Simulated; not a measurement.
# SnS2/SnS2 (1T multilayer): the gap up the ladder of methods

Wanted: a ladder of band gaps for SnS2/SnS2 (1T multilayer), cheapest first.

Main program and level: unnamed code; density functionals, hybrids and G0W0, plane waves, PAW.

This is a report of a sequence of runs, with most program output left out.

### Step 1. Starting point

The cell holds 6 atoms: 2 Sn and 4 S. Its edges and angles: a = 3.669 Å, b = 3.669 Å, c = 40.700 Å, α = 90.0°, β = 90.0°, γ = 120.0°. Regions: layer 1 (SnS2), 3 atoms (1 Sn and 2 S); layer 2 (SnS2), 3 atoms (1 Sn and 2 S). Vacuum lies along c.

The structure was relaxed with PBE-D3(BJ). At the settings of the band run the largest force is still 0.09 eV/Å. The runs that relaxed it are not among those shown. The Coulomb interaction is cut off across the vacuum.

### Step 2. PBE on the 6×6×1 mesh

The cheap functional maps the bands first; the places of the edges decide which points the dearer methods must see.

This step: DFT, PBE, plane waves, PAW; PAW set soft_1.

The input, input.yaml:

```yaml
crystal:
  lattice:
    - [3.6694479733, 0.0, 0.0]
    - [-1.8347239866, 3.1778351627, 0.0]
    - [0.0, 0.0, 40.7]
  atoms:
    - { symbol: Sn, position: [0.0, 0.0, 0.4286956786] }
    - { symbol: S, position: [0.3333333333, 0.6666666667, 0.4650319667] }
    - { symbol: S, position: [0.6666666667, 0.3333333333, 0.3923029132] }
    - { symbol: Sn, position: [0.0, 0.0, 0.5713043214] }
    - { symbol: S, position: [0.3333333333, 0.6666666667, 0.6076970868] }
    - { symbol: S, position: [0.6666666667, 0.3333333333, 0.5349680333] }
  periodic: [true, true, false]
kpoints:
  mp_grid: { grid: [6, 6, 1] }
  band_path:
    path:
      - [0, 0, 0]
      - [0.5, 0, 0]
      - [0.3333333333333, 0.3333333333333, 0]
      - [0, 0, 0]
    npoints: 10
hamiltonian:
  xc: pbe
  pseudopotentials: { kind: paw, paw: { folder: soft_1 } }
scf:
  occupations: { method: fermi_dirac, width: 0.02 }
  n_extra_bands: 6
output:
  eigenvalues: true
  forces: true
  stress: true
  write_density: true
  write_potential: true
  elf: true
  volumetric_format: npy
```

On the command line:

```bash
$ dft run input.yaml --threads 3 --pin off --max-ram 92160MiB --backend cuda --events-out ev --progress --plain --runs-dir out --devices 1 --max-vram 13GiB
```

It took 9 s on 1 × NVIDIA H100 80GB HBM3 (shared by 6 runs) with 3 threads of AMD EPYC 7R13 (Zen 3), shared host; peak memory 1.1 GiB; 16 s of CPU time.

This step gave:

```yaml
filled_bands: 26
gap: 1.519 eV
valence_top_at: k = (0.150, 0.000, 0.000)
conduction_bottom_at: M
least_direct_gap: 1.734 eV
cell_height: 40.70 Å
thickness_between_outer_atoms: 8.767 Å
ionisation_potential_top_face: 6.739 eV
electron_affinity_top_face: 5.220 eV
```

The gap is indirect, with the least direct gap 0.21 eV higher.

### Step 3. PBE+SOC on the 6×6×1 mesh

The many-body steps leave out spin-orbit coupling, so its effect is taken from a two-component run, with twice the bands.

This step: DFT, PBE with spin-orbit coupling, plane waves, PAW; PAW set soft_1.

input.yaml: that of step 2 with these lines changed.

```diff
@@ -17,13 +17,16 @@
     path:
-      - [0, 0, 0]
-      - [0.5, 0, 0]
-      - [0.3333333333333, 0.3333333333333, 0]
-      - [0, 0, 0]
-    npoints: 10
+      - [0.0, 0.0, 0.0]
+      - [0.5, 0.0, 0.0]
+      - [0.3333333333, 0.3333333333, 0.0]
+      - [0.15, 0.0, 0.0]
+    npoints: 1
 hamiltonian:
   xc: pbe
-  pseudopotentials: { kind: paw, paw: { folder: soft_1 } }
+  pseudopotentials: { kind: paw_fr, paw: { folder: soft_1 } }
 scf:
-  occupations: { method: fermi_dirac, width: 0.02 }
-  n_extra_bands: 6
+  occupations: { method: fixed }
+  n_extra_bands: 12
+magnetization:
+  noncollinear: true
+  spin_orbit: true
 output:
@@ -32,5 +35 @@
   stress: true
-  write_density: true
-  write_potential: true
-  elf: true
-  volumetric_format: npy
```

The job ended after 13 s (1 × NVIDIA H100 80GB HBM3 (shared by 6 runs) with 3 threads; peak memory 1.1 GiB).

Numbers from this step:

```
gap                             : 1.520 eV
valence top at                  : k = (0.150, 0.000, 0.000)
conduction bottom at            : M
least direct gap                : 1.737 eV
cell height                     : 40.70 Å
thickness between outer atoms   : 8.767 Å
ionisation potential (top face) : 6.734 eV
electron affinity (top face)    : 5.214 eV
```

The gap is that of PBE.

### Step 4. HSE06 on the 6×6×1 mesh

The screened hybrid is the usual rung above semilocal functionals: a quarter of exact exchange, cut off beyond a few ångström.

This step: DFT, HSE06, plane waves, PAW; PAW set soft_1.

input.yaml: that of step 3 with these lines changed.

```diff
@@ -23,13 +23,8 @@
 hamiltonian:
-  xc: pbe
-  pseudopotentials: { kind: paw_fr, paw: { folder: soft_1 } }
+  xc: hse06
+  pseudopotentials: { kind: paw, paw: { folder: soft_1 } }
 scf:
   occupations: { method: fixed }
-  n_extra_bands: 12
-magnetization:
-  noncollinear: true
-  spin_orbit: true
+  n_extra_bands: 6
 output:
   eigenvalues: true
-  forces: true
-  stress: true
```

Run time: 33 s. Hardware: 1 × NVIDIA H100 80GB HBM3 (shared by 6 runs) with 3 threads; peak memory 1.7 GiB; 47 s of CPU time.

This step gave:

```yaml
gap: 2.335 eV
valence_top_at: k = (0.150, 0.000, 0.000)
conduction_bottom_at: M
least_direct_gap: 2.575 eV
ionisation_potential_top_face: 7.358 eV
electron_affinity_top_face: 5.023 eV
```

The gap stands +0.82 eV against PBE.

### Step 5. G0W0@PBE, 6×6×1 mesh, 631 empty bands, screening to 70 eV, PAW set soft_1 files

G0W0 replaces the xc potential by the self-energy, built once from these orbitals. Only a window of levels is corrected, while the sums run over the empty bands that the input names. This step takes PAW set soft_1 files.

This step: G0W0 on PBE, plane waves, PAW; PAW set soft_1.

input.yaml: that of step 4 with these lines changed.

```diff
@@ -15,11 +15,4 @@
   mp_grid: { grid: [6, 6, 1] }
-  band_path:
-    path:
-      - [0.0, 0.0, 0.0]
-      - [0.5, 0.0, 0.0]
-      - [0.3333333333, 0.3333333333, 0.0]
-      - [0.15, 0.0, 0.0]
-    npoints: 1
 hamiltonian:
-  xc: hse06
+  xc: pbe
   pseudopotentials: { kind: paw, paw: { folder: soft_1 } }
@@ -27,4 +20,8 @@
   occupations: { method: fixed }
-  n_extra_bands: 6
-output:
-  eigenvalues: true
+  convergence: { dr2_threshold: 1.0e-10 }
+gw:
+  n_empty_bands: 631
+  ecut_chi: 70.0
+  qp_bands: [v2, c2]
+  qp_kpoints: band_edges
+  screening: { model: contour_deformation }
```

The job ended after 62 s (1 × NVIDIA H100 80GB HBM3 (shared by 6 runs) with 3 threads; peak memory 2.4 GiB).

This step gave:

```
bands summed                                 : 657
plane waves in the screening matrix          : 673
G0W0 gap on the mesh                         : 2.530 eV
k of the valence top                         : 0, 0.1667, 0
k of the conduction bottom                   : 0, -0.5, 0
starting gap on the mesh                     : 1.520 eV
least direct G0W0 gap on the computed points : 2.775 eV
```

The gap on the mesh goes from 1.52 eV to 2.53 eV, a correction of +1.01 eV. Between the two edge states, bare exchange in place of the xc potential would open the gap by 5.92 eV, and correlation takes back 4.91 eV.

### Step 6. All levels together

Times are wall times on 1 × NVIDIA H100 80GB HBM3 (shared by 6 runs) with 3 threads of AMD EPYC 7R13 (Zen 3), shared host, good to a factor of about two. G0W0 rows are gaps on the mesh, lowered by the amount that the mesh misses the start's edges, a rough step that assumes the same correction there, and left as they are where G0W0 moved an edge. Each GW time includes its own self-consistent start, and the row with a band path holds that path's cost.

| level | mesh | empty bands, cutoff | gap (eV) | least direct gap (eV) | time |
| --- | --- | --- | --- | --- | --- |
| PBE | 6×6×1 | - | 1.52 | 1.73 | 9 s |
| PBE+SOC | 6×6×1 | - | 1.52 | 1.74 | 13 s |
| HSE06 | 6×6×1 | - | 2.34 | 2.58 | 33 s |
| G0W0@PBE | 6×6×1 | 631, 70 eV | 2.53 | - | 62 s |

### Step 7. Outcome

```json
{"PBE": "1.52 eV", "PBE+SOC": "1.52 eV", "HSE06": "2.34 eV", "G0W0@PBE": "2.53 eV (657 bands)", "how G0W0 is read": "gap on the mesh, lowered by the amount that the mesh misses the start's edges, a rough step that assumes the same correction there", "known limits": "not at the basis limit; coarse mesh for a sheet; no spin-orbit coupling"}
```

What this shows: The lowest rung within 0.25 eV of G0W0@PBE is HSE06 (2.34 eV). Of the functionals, HSE06 lies nearest G0W0@PBE (−0.19 eV). Spin-orbit coupling changes the PBE gap by +0.001 eV; only rows marked SOC hold it. Bands and cutoff are finite, so the gap is not at the basis limit. The miss can reach some tenths of an eV and take either sign; the mesh is an error of its own. The mesh in the plane is coarse for a sheet; gap and any exciton binding can still move on denser ones.

[Paths, hosts, dates, memory and timing lines, banners, echoed tables and standing remarks are left out of the program output.]

[Logs are printed without paths, hosts, clocks, repeated set-up lines and the standing remarks that a program may print on its own settings, such as how far it seeks lower states.]

[Runs of the session that timed out or met a known fault of the program may be left out.]

[Cells called generated may have been cut or substituted from an entry of the Crystallography Open Database or the Materials Project.]

[Hosts, paths, dates, database ids (printed as entryN), source tags and the programs' standing remarks are cut or masked in the printed files.]
